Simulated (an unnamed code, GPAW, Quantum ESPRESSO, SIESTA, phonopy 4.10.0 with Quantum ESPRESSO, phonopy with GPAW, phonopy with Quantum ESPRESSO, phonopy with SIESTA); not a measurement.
# LaBS3 (Pm-3m): modes at Γ in several programs

Is this structure of LaBS3 (Pm-3m) stable at the zone centre, and do the programs agree?

Program: Quantum ESPRESSO 7.5. Level of theory: DFT PBE, scalar-relativistic, plane waves, SSSP efficiency pseudopotentials (first level). Results are calculated unless marked as measured.

The structure was built from a prototype and need not be the compound's stable phase.

### Step 1. The starting structure

The structure is cubic, space group Pm-3m (No. 221). The conventional cell has a = 4.093 Å, b = 4.093 Å, c = 4.093 Å, α = 90.00°, β = 90.00°, γ = 90.00°. Nearest to La lie 12 S at 2.89 Å and 8 B at 3.54 Å. Nearest to B lie 6 S at 2.05 Å and 8 La at 3.54 Å. S has 2 B at 2.05 Å and 4 La at 2.89 Å nearest. Farther neighbours and most contacts between anions are not listed.

### Step 2. A first look

A cheap run with smearing and empty bands tells whether the crystal has a gap, which sets the smearing width and the k meshes later on.

This step: DFT PBE, scalar-relativistic, plane waves, PAW; PAW set soft_1 (unnamed code).

File input.yaml:

```yaml
crystal:
  lattice:
    - [4.0934, 0.0, 0.0]
    - [0.0, 4.0934, 0.0]
    - [0.0, 0.0, 4.0934]
  atoms:
    - { symbol: La, position: [0.0, 0.0, 0.0] }
    - { symbol: B, position: [0.5, 0.5, 0.5] }
    - { symbol: S, position: [0.5, 0.5, 0.0] }
    - { symbol: S, position: [0.5, 0.0, 0.5] }
    - { symbol: S, position: [0.0, 0.5, 0.5] }
kpoints:
  mp_grid: { grid: [4, 4, 4] }
hamiltonian:
  xc: pbe
  pseudopotentials: { kind: paw, paw: { folder: soft_1 } }
scf:
  occupations: { method: gaussian, width: 0.1 }
output:
  forces: true
  stress: true
  eigenvalues: true
```

The run is started by

```
$ dft run input.yaml --threads 4 --pin off --max-ram 9216MiB --backend cpu --events-out ev --progress --plain --runs-dir out
```

Numbers of over 12 decimals in the logs are rounded to 6 here.

Log:

```text
Engine: dft, aarch64-unknown-linux-gnu
Pseudopotentials: kind: paw
Pseudopotential: La, paw, valence charge 11, recommended cutoff 420 eV (normal), soft_1/La.paw
Pseudopotential: B, paw, valence charge 3, recommended cutoff 420 eV (normal), soft_1/B.paw
Pseudopotential: S, paw, valence charge 6, recommended cutoff 420 eV (normal), soft_1/S.paw
Functional definition: PBE
  parameter kappa = 0.804
  parameter beta = 0.066725
  exchange = pbe_x(kappa = kappa, mu = beta*pi^2/3)
  correlation = pbe_c(beta = beta)
Crystal: 5 atoms, lattice volume = 68.589 Å³
Basis set: ecut = 420 eV, 1357 PW (Γ), exchange–correlation on 60×60×60 points (8 copies of the dense FFT grid, shifted against one another)
Bands: 21, of which v1, the nominal top of the filled ones, is band 16 counted from 1 (15 counted from 0)
Symmetry: 48 space group operations
Space group: Pm-3m (ITA 221), of the structure as read, at distance tolerance 4.1e-5 Å
[...]
--- Forces (eV/Å), atoms counted from 1 ---
  atom   1  La    -0.00000000    -0.00000000     0.00000000
  atom   2  B      0.00000000    -0.00000000     0.00000000
  atom   3  S     -0.00000000    -0.00000000    -0.00000000
  atom   4  S      0.00000000    -0.00000000    -0.00000000
  atom   5  S      0.00000000    -0.00000000     0.00000000
  max |Σ_I F_I| component: 4.08e-30 eV/Å
--- Stress (GPa, compression-positive) ---
       34.722919       0.000000       0.000000
        0.000000      34.722919       0.000000
        0.000000       0.000000      34.722919
  P = ⅓ Tr σ = 34.7229 GPa (347.229 kbar)
--- Band table (eV; the first three rows and the last of 10) ---
  k-point 0: bands = [... 12 lower, 11.8481, 11.8481, 13.9442, 13.9442, 13.9442, 15.2074, 15.2074, 15.7183, ... 1 higher]
  k-point 1: bands = [... 12 lower, 11.2189, 12.3230, 13.0747, 13.0747, 13.4642, 16.0456, 16.1608, 16.9076, ... 1 higher]
  k-point 2: bands = [... 12 lower, 11.1285, 11.1285, 12.1226, 12.1226, 15.7014, 16.5707, 16.6961, 16.8658, ... 1 higher]
  k-point 9: bands = [... 12 lower, 14.0356, 14.4494, 14.4494, 14.4494, 16.1354, 16.1354, 16.1354, 17.2732, ... 1 higher]
[key lines of the parts left out:]
SCF converged after 9 iterations
Free energy (F): -9113.955319 eV
Fermi energy:    14.067042 eV
```

The job ended after 0.51 s (4 threads of Arm Neoverse V2, shared host; peak memory 0.33 GiB).

Numbers from this step:

```yaml
pressure: 34.72 GPa
volume_per_atom: 13.72 Å³
gap_on_the_k_mesh: 0 eV
```

No gap opens on this mesh, so smearing is kept; the start stands at 35 GPa.

### Step 3. The level's own cell, Quantum ESPRESSO PBE

A level has its own equilibrium cell, which is sought here; levels that aren't relaxed below take the first one's cell. Plane waves with SSSP efficiency potentials: the basis doesn't move with the atoms and converges with the cutoff.

This step: DFT PBE, scalar-relativistic, plane waves, SSSP efficiency pseudopotentials (Quantum ESPRESSO 7.5).

File relax.py:

```python
import os
import numpy as np
from ase.io import read, write
from ase.calculators.espresso import Espresso, EspressoProfile
from ase.constraints import FixSymmetry
from ase.optimize import BFGS
from ase.filters import FrechetCellFilter

def calculator(label):
    return Espresso(profile=EspressoProfile(command='mpirun -n 4 pw.x -nk 4', pseudo_dir=os.path.abspath('pseudo')), directory=label,
                    pseudopotentials={'La': 'La.upf', 'B': 'B.upf', 'S': 'S.upf'}, kpts=(10, 10, 10),
                    input_data=dict(ecutwfc=61.0, ecutrho=488.0, occupations='smearing', smearing='fd', degauss=0.00735, conv_thr=1e-10,
                                    mixing_beta=0.7, electron_maxstep=200, tprnfor=True, tstress=True, disk_io='none'))

atoms = read('POSCAR')
atoms.set_constraint(FixSymmetry(atoms, symprec=1e-3))
atoms.calc = calculator('relax')
opt = BFGS(FrechetCellFilter(atoms), trajectory='relax.traj')
if not opt.run(fmax=0.002, steps=80):
    raise RuntimeError('relaxation not converged')
print('cell', atoms.cell.cellpar().round(4), 'volume per atom', round(atoms.get_volume() / len(atoms), 4))
```

File POSCAR:

```
La B  S 
 1.0000000000000000
     4.0933999999999999    0.0000000000000000    0.0000000000000000
     0.0000000000000000    4.0933999999999999    0.0000000000000000
     0.0000000000000000    0.0000000000000000    4.0933999999999999
 La  B   S  
   1   1   3
Direct
  0.0000000000000000  0.0000000000000000  0.0000000000000000
  0.5000000000000000  0.5000000000000000  0.5000000000000000
  0.5000000000000000  0.5000000000000000  0.0000000000000000
  0.5000000000000000  0.0000000000000000  0.5000000000000000
  0.0000000000000000  0.5000000000000000  0.5000000000000000
```

The run is started by

```
$ python relax.py
```

Log:

```text
[clock times left out]
Step          Energy          fmax
BFGS:    0    -7306.680786        3.090384
BFGS:    1    -7307.062287        2.671158
BFGS:    2    -7308.146106        1.000665
BFGS:    3    -7308.353416        0.171104
BFGS:    4    -7308.360365        0.015028
BFGS:    5    -7308.360430        0.000271
cell [ 4.4264  4.4264  4.4264 90.     90.     90.    ] volume per atom 17.3452
```

The steps of the relaxation:

```tsv
step	energy less that of the first step (eV)	volume (Å³)
1	0.0000	68.59
2	-0.3815	70.43
3	-1.4653	79.41
4	-1.6726	85.33
5	-1.6796	86.60
6	-1.6796	86.73
```

```tsv
conventional cell, symmetrised	before	after	change
a (Å)	4.093	4.426	+8.1 %
b (Å)	4.093	4.426	+8.1 %
c (Å)	4.093	4.426	+8.1 %
volume (Å³/atom)	13.72	17.35	+26.4 %
```

Final coordinates:

```
CELL_PARAMETERS angstrom
4.42639 0.00000 0.00000
0.00000 4.42639 0.00000
0.00000 0.00000 4.42639
ATOMIC_POSITIONS crystal
La 0.00000 0.00000 0.00000
B 0.50000 0.50000 0.50000
S 0.50000 0.50000 0.00000
S 0.50000 0.00000 0.50000
S 0.00000 0.50000 0.50000
```

Numbers from this step:

* volume per atom: 17.35 Å³

The cutoff is raised for this step, since the stress converges more slowly than the forces and a low one would shrink the cell.

### Step 4. Displaced cells, Quantum ESPRESSO PBE (own cell)

At the zone centre all cells move alike, so single atoms of the unit cell are moved, by 0.02 Å along the few directions that symmetry leaves unlike.

File forces.py:

```python
import os
import numpy as np
from ase.io import read, write
from ase.calculators.espresso import Espresso, EspressoProfile
from glob import glob

def calculator(label):
    return Espresso(profile=EspressoProfile(command='mpirun -n 4 pw.x -nk 4', pseudo_dir=os.path.abspath('pseudo')), directory=label,
                    pseudopotentials={'La': 'La.upf', 'B': 'B.upf', 'S': 'S.upf'}, kpts=(10, 10, 10),
                    input_data=dict(ecutwfc=45.0, ecutrho=360.0, occupations='smearing', smearing='fd', degauss=0.00735, conv_thr=1e-10,
                                    mixing_beta=0.7, electron_maxstep=200, tprnfor=True, tstress=False, disk_io='none'))

forces = []
for name in sorted(glob('POSCAR-*')):
    atoms = read(name, format='vasp')
    atoms.calc = calculator(name.replace('POSCAR', 'disp'))
    forces.append(atoms.get_forces())
    print(name, 'energy', round(atoms.get_potential_energy(), 6), 'eV  largest force', round(float(abs(forces[-1]).max()), 5), 'eV/A', flush=True)
np.save('forces.npy', np.array(forces))
```

File POSCAR:

```
La B  S 
 1.0000000000000000
     4.4263910000000006    0.0000000000000000    0.0000000000000000
     0.0000000000000000    4.4263910000000006    0.0000000000000000
     0.0000000000000000    0.0000000000000000    4.4263910000000006
 La  B   S  
   1   1   3
Direct
  0.0000000000000000  0.0000000000000000  0.0000000000000000
  0.5000000000000000  0.5000000000000000  0.5000000000000000
  0.5000000000000000  0.5000000000000000  0.0000000000000000
  0.5000000000000000  0.0000000000000000  0.5000000000000000
  0.0000000000000000  0.5000000000000000  0.5000000000000000
```

File displace.py:

```python
import phonopy
from phonopy.interface.calculator import read_crystal_structure, write_supercells_with_displacements

cell, info = read_crystal_structure('POSCAR', interface_mode='vasp')
ph = phonopy.Phonopy(cell, supercell_matrix=[1, 1, 1], primitive_matrix='P')
ph.generate_displacements(distance=0.02)
write_supercells_with_displacements('vasp', ph.supercell, ph.supercells_with_displacements)
ph.save('phonopy_disp.yaml')
print(len(ph.supercells_with_displacements), 'displaced supercells of', len(ph.supercell), 'atoms')
```

The run is started by

```
$ python displace.py
$ python forces.py
```

Log:

```text
POSCAR-001 energy -7308.357113 eV  largest force 0.03942 eV/A
POSCAR-002 energy -7308.359324 eV  largest force 0.1812 eV/A
POSCAR-003 energy -7308.357644 eV  largest force 0.11345 eV/A
```

The largest force components lie between 0.039 and 0.18 eV/Å. The forces are taken at 45 Ry, well under the cutoff of the relaxation, so they carry a larger basis error.

### Step 5. Force constants by phonopy, Quantum ESPRESSO PBE (own cell)

Forces over shifts give the constants, symmetry fills in the rest, and the drift of the forces is removed so that the acoustic modes vanish at Γ.

File phonons.py:

```python
import numpy as np
import phonopy

ph = phonopy.load('phonopy_disp.yaml', produce_fc=False, is_nac=False)
f = np.load('forces.npy')
ph.forces = f - f.mean(axis=1, keepdims=True)
ph.produce_force_constants()
ph.symmetrize_force_constants()
ph.run_qpoints([[0, 0, 0]])
print('THz', np.round(ph.qpoints.frequencies[0], 3))
ph.set_irreps([0, 0, 0], degeneracy_tolerance=0.05)
ph.show_irreps()
```

The run is started by

```
$ python phonons.py
```

Log:

```text
THz [-15.99  -15.99  -15.99   -0.      0.      0.      2.743   2.743   2.743
   3.53    3.53    3.53    6.325   6.325   6.325]

-------------------------------
  Irreducible representations
-------------------------------
q-point: [0. 0. 0.]
Point group: m-3m
Point group at q-point: m-3m

Original rotation matrices:

     1         2         3         4         5         6
 --------  --------  --------  --------  --------  --------
  1  0  0  -1  0  0   0 -1  0   0  1  0  -1  0  0   1  0  0
  0  1  0   0 -1  0   1  0  0  -1  0  0   0 -1  0   0  1  0
  0  0  1   0  0 -1   0  0  1   0  0 -1   0  0  1   0  0 -1

     7         8         9        10        11        12
 --------  --------  --------  --------  --------  --------
  0  1  0   0 -1  0   1  0  0  -1  0  0   0 -1  0   0  1  0
 -1  0  0   1  0  0   0 -1  0   0  1  0  -1  0  0   1  0  0
  0  0  1   0  0 -1   0  0 -1   0  0  1   0  0 -1   0  0  1

    13        14        15        16        17        18
 --------  --------  --------  --------  --------  --------
 -1  0  0   1  0  0   0  1  0   0 -1  0   0  0  1   0  0 -1
  0  1  0   0 -1  0   1  0  0  -1  0  0   1  0  0  -1  0  0
  0  0 -1   0  0  1   0  0 -1   0  0  1   0  1  0   0 -1  0

    19        20        21        22        23        24
 --------  --------  --------  --------  --------  --------
  0  0  1   0  0 -1   0  0  1   0  0 -1   0  0  1   0  0 -1
  0 -1  0   0  1  0  -1  0  0   1  0  0   0  1  0   0 -1  0
  1  0  0  -1  0  0   0 -1  0   0  1  0  -1  0  0   1  0  0

    25        26        27        28        29        30
 --------  --------  --------  --------  --------  --------
  0  0 -1   0  0  1   0  0 -1   0  0  1   0  0 -1   0  0  1
  1  0  0  -1  0  0   0 -1  0   0  1  0  -1  0  0   1  0  0
  0 -1  0   0  1  0  -1  0  0   1  0  0   0  1  0   0 -1  0

    31        32        33        34        35        36
 --------  --------  --------  --------  --------  --------
  0  0 -1   0  0  1   0  1  0   0 -1  0   1  0  0  -1  0  0
[...]
37        38        39        40        41        42
 --------  --------  --------  --------  --------  --------
[...]
43        44        45        46        47        48
 --------  --------  --------  --------  --------  --------
[...]
Transformation matrix:

 1.000  0.000  0.000
 0.000  1.000  0.000
 0.000  0.000  1.000

Rotation matrices after transformation matrix:

     E         i        C4        S4       C4^2       sgh
 --------  --------  --------  --------  --------  --------
[...]
C4        S4       C4^2       sgh       C2        sgd
 --------  --------  --------  --------  --------  --------
[...]
C4^2       sgh       C2        sgd       C3        S6
 --------  --------  --------  --------  --------  --------
[...]
C2        sgd       C3        S6        C4        S4
 --------  --------  --------  --------  --------  --------
[...]
C3        S6        C2        sgd       C3        S6
 --------  --------  --------  --------  --------  --------
[...]
C4        S4        C3        S6        C4        S4
 --------  --------  --------  --------  --------  --------
[...]
0  1  0   0 -1  0   0  0  1   0  0 -1   0  0  1   0  0 -1
  1  0  0  -1  0  0   1  0  0  -1  0  0   0 -1  0   0  1  0

    C3        S6        C2        sgd       C3        S6
 --------  --------  --------  --------  --------  --------
  0 -1  0   0  1  0  -1  0  0   1  0  0   0 -1  0   0  1  0
  0  0  1   0  0 -1   0  0  1   0  0 -1   0  0 -1   0  0  1
 -1  0  0   1  0  0   0  1  0   0 -1  0   1  0  0  -1  0  0

    C2        sgd       C3        S6        C4        S4
 --------  --------  --------  --------  --------  --------
 -1  0  0   1  0  0   0  1  0   0 -1  0   1  0  0  -1  0  0
  0  0 -1   0  0  1   0  0 -1   0  0  1   0  0 -1   0  0  1
  0 -1  0   0  1  0  -1  0  0   1  0  0   0  1  0   0 -1  0

Character table:

  1 ( -15.990): T1u
    ( 3,   0.0) ( 3, 180.0) ( 1,   0.0) ( 1, 180.0) ( 1, 180.0) ( 1,   0.0)
    ( 1,   0.0) ( 1, 180.0) ( 1, 180.0) ( 1,   0.0) ( 1, 180.0) ( 1,   0.0)
    ( 1, 180.0) ( 1,   0.0) ( 1, 180.0) ( 1,   0.0) ( 0,   0.0) ( 0,   0.0)
    ( 1, 180.0) ( 1,   0.0) ( 0,   0.0) ( 0,   0.0) ( 1,   0.0) ( 1, 180.0)
    ( 0,   0.0) ( 0,   0.0) ( 1, 180.0) ( 1,   0.0) ( 0,   0.0) ( 0,   0.0)
    ( 1,   0.0) ( 1, 180.0) ( 0,   0.0) ( 0,   0.0) ( 1,   0.0) ( 1, 180.0)
    ( 0,   0.0) ( 0,   0.0) ( 1, 180.0) ( 1,   0.0) ( 0,   0.0) ( 0,   0.0)
    ( 1, 180.0) ( 1,   0.0) ( 0,   0.0) ( 0,   0.0) ( 1,   0.0) ( 1, 180.0)

  4 (  -0.000): T1u
    ( 3,   0.0) ( 3, 180.0) ( 1,   0.0) ( 1, 180.0) ( 1, 180.0) ( 1,   0.0)
    ( 1,   0.0) ( 1, 180.0) ( 1, 180.0) ( 1,   0.0) ( 1, 180.0) ( 1,   0.0)
    ( 1, 180.0) ( 1,   0.0) ( 1, 180.0) ( 1,   0.0) ( 0,   0.0) ( 0,   0.0)
    ( 1, 180.0) ( 1,   0.0) ( 0,   0.0) ( 0,   0.0) ( 1,   0.0) ( 1, 180.0)
    ( 0,   0.0) ( 0,   0.0) ( 1, 180.0) ( 1,   0.0) ( 0,   0.0) ( 0,   0.0)
    ( 1,   0.0) ( 1, 180.0) ( 0,   0.0) ( 0,   0.0) ( 1,   0.0) ( 1, 180.0)
    ( 0,   0.0) ( 0,   0.0) ( 1, 180.0) ( 1,   0.0) ( 0,   0.0) ( 0,   0.0)
    ( 1, 180.0) ( 1,   0.0) ( 0,   0.0) ( 0,   0.0) ( 1,   0.0) ( 1, 180.0)

  7 (   2.743): T1u
[...]
10 (   3.530): T2u
[...]
13 (   6.325): T1u
    ( 3,   0.0) ( 3, 180.0) ( 1,   0.0) ( 1, 180.0) ( 1, 180.0) ( 1,   0.0)
    ( 1,   0.0) ( 1, 180.0) ( 1, 180.0) ( 1,   0.0) ( 1, 180.0) ( 1,   0.0)
    ( 1, 180.0) ( 1,   0.0) ( 1, 180.0) ( 1,   0.0) ( 0,   0.0) ( 0,   0.0)
    ( 1, 180.0) ( 1,   0.0) ( 0,   0.0) ( 0,   0.0) ( 1,   0.0) ( 1, 180.0)
    ( 0,   0.0) ( 0,   0.0) ( 1, 180.0) ( 1,   0.0) ( 0,   0.0) ( 0,   0.0)
    ( 1,   0.0) ( 1, 180.0) ( 0,   0.0) ( 0,   0.0) ( 1,   0.0) ( 1, 180.0)
    ( 0,   0.0) ( 0,   0.0) ( 1, 180.0) ( 1,   0.0) ( 0,   0.0) ( 0,   0.0)
    ( 1, 180.0) ( 1,   0.0) ( 0,   0.0) ( 0,   0.0) ( 1,   0.0) ( 1, 180.0)
```

Worked out from the results:

| Property | Result |
| --- | --- |
| highest optical zone-centre mode (no LO-TO term) | 211.0 cm⁻¹ |
| lowest optical zone-centre mode | -533.4 cm⁻¹ |

No LO-TO term; unit eigenvectors of the mass-weighted matrix. Modes at Γ, with each element's share of the kinetic energy (negative means imaginary):

```tsv
mode	frequency (cm⁻¹)	symmetry	La %	B %	S %
1	-533.4	T1u	0	81	19
2	-533.4	T1u	0	81	19
3	-533.4	T1u	0	81	19
4	0.0	T1u	56	4	39
5	0.0	T1u	56	4	39
6	0.0	T1u	56	4	39
7	91.5	T1u	43	8	49
8	91.5	T1u	43	8	49
9	91.5	T1u	43	8	49
10	117.8	T2u	0	0	100
11	117.8	T2u	0	0	100
12	117.8	T2u	0	0	100
13	211.0	T1u	1	6	93
14	211.0	T1u	1	6	93
15	211.0	T1u	1	6	93
```

Displacements in mode 3 (-533.4 cm⁻¹), the largest set to 1:
```
La1  0.00  0.00  0.00
B2   0.00 -0.37  1.00
S3   0.00  0.01 -0.27
S4   0.00  0.10 -0.04
S5   0.00  0.01 -0.04
```

Displacements in mode 14 (211.0 cm⁻¹), the largest set to 1:
```
La1  0.00  0.02  0.06
B2  -0.04  0.24  0.63
S3   0.04 -0.28  1.00
S4   0.04  0.39 -0.74
S5  -0.06 -0.28 -0.74
```

The lowest optical mode at Γ is imaginary, 533i cm⁻¹.

### Step 6. Displaced cells, SIESTA PBE SZP

Strictly confined atomic orbitals (SZP) keep the basis small; forces then carry an error of the basis and a ripple from the real-space grid.

This step: DFT PBE, numerical atomic orbitals (SZP), PseudoDojo norm-conserving pseudopotentials converted to PSML (SIESTA 5.4.2).

File forces.py:

```python
import os
import numpy as np
from ase.io import read, write
from ase.units import Rydberg
from ase.calculators.siesta import Siesta
from ase.calculators.siesta.parameters import Species
from glob import glob

def calculator(label):
    return Siesta(label='siesta', directory=label, command='mpirun -n 4 siesta < PREFIX.fdf > PREFIX.out', xc='PBE', basis_set='SZP',
                  energy_shift=0.005 * Rydberg, mesh_cutoff=800 * Rydberg, spin='non-polarized', pseudo_path=os.path.abspath('pseudo'), symlink_pseudos=True,
                  species=[Species(symbol=e, basis_set='SZP', pseudopotential=e + '.psml') for e in ['La', 'B', 'S']],
                  fdf_arguments={'kgrid.MonkhorstPack': ['8 0 0 0.0', '0 8 0 0.0', '0 0 8 0.0'], 'SCF.DM.Tolerance': 1e-6, 'MaxSCFIterations': 200, 'SCF.MustConverge': True,
                                 'ElectronicTemperature': '0.1 eV', 'SCF.Mixer.Weight': 0.2, 'SCF.Mixer.History': 8, 'Diag.ParallelOverK': True,
                                 'Grid.CellSampling': ['0.5 0.5 0.0', '0.5 0.0 0.5', '0.0 0.5 0.5']})

forces = []
for name in sorted(glob('POSCAR-*')):
    atoms = read(name, format='vasp')
    atoms.calc = calculator(name.replace('POSCAR', 'disp'))
    forces.append(atoms.get_forces())
    print(name, 'energy', round(atoms.get_potential_energy(), 6), 'eV  largest force', round(float(abs(forces[-1]).max()), 5), 'eV/A', flush=True)
np.save('forces.npy', np.array(forces))
```

POSCAR is that of step 4.

displace.py is that of step 4.

The run is started by

```
$ python displace.py
$ python forces.py
```

Log:

```text
POSCAR-001 energy -1937.449994 eV  largest force 0.06021 eV/A
POSCAR-002 energy -1937.452003 eV  largest force 0.13577 eV/A
POSCAR-003 energy -1937.450181 eV  largest force 0.07724 eV/A
```

Numbers from this step:

```yaml
net_force_left_over_by_displaced_cell: 1.30e-4, 2.00e-5, 2.00e-5 eV/Å
```

The largest force components lie between 0.060 and 0.14 eV/Å.

(Continued in part 2 of 2.)

[Host names and launcher messages were left out of these logs when they were recorded.]

[Logs are printed without paths, hosts, clocks, repeated set-up lines and the standing remarks that a program may print on its own settings, such as how far it seeks lower states.]

[Hosts, paths, dates, database ids (printed as entryN), source tags and the programs' standing remarks are cut or masked in the printed files.]
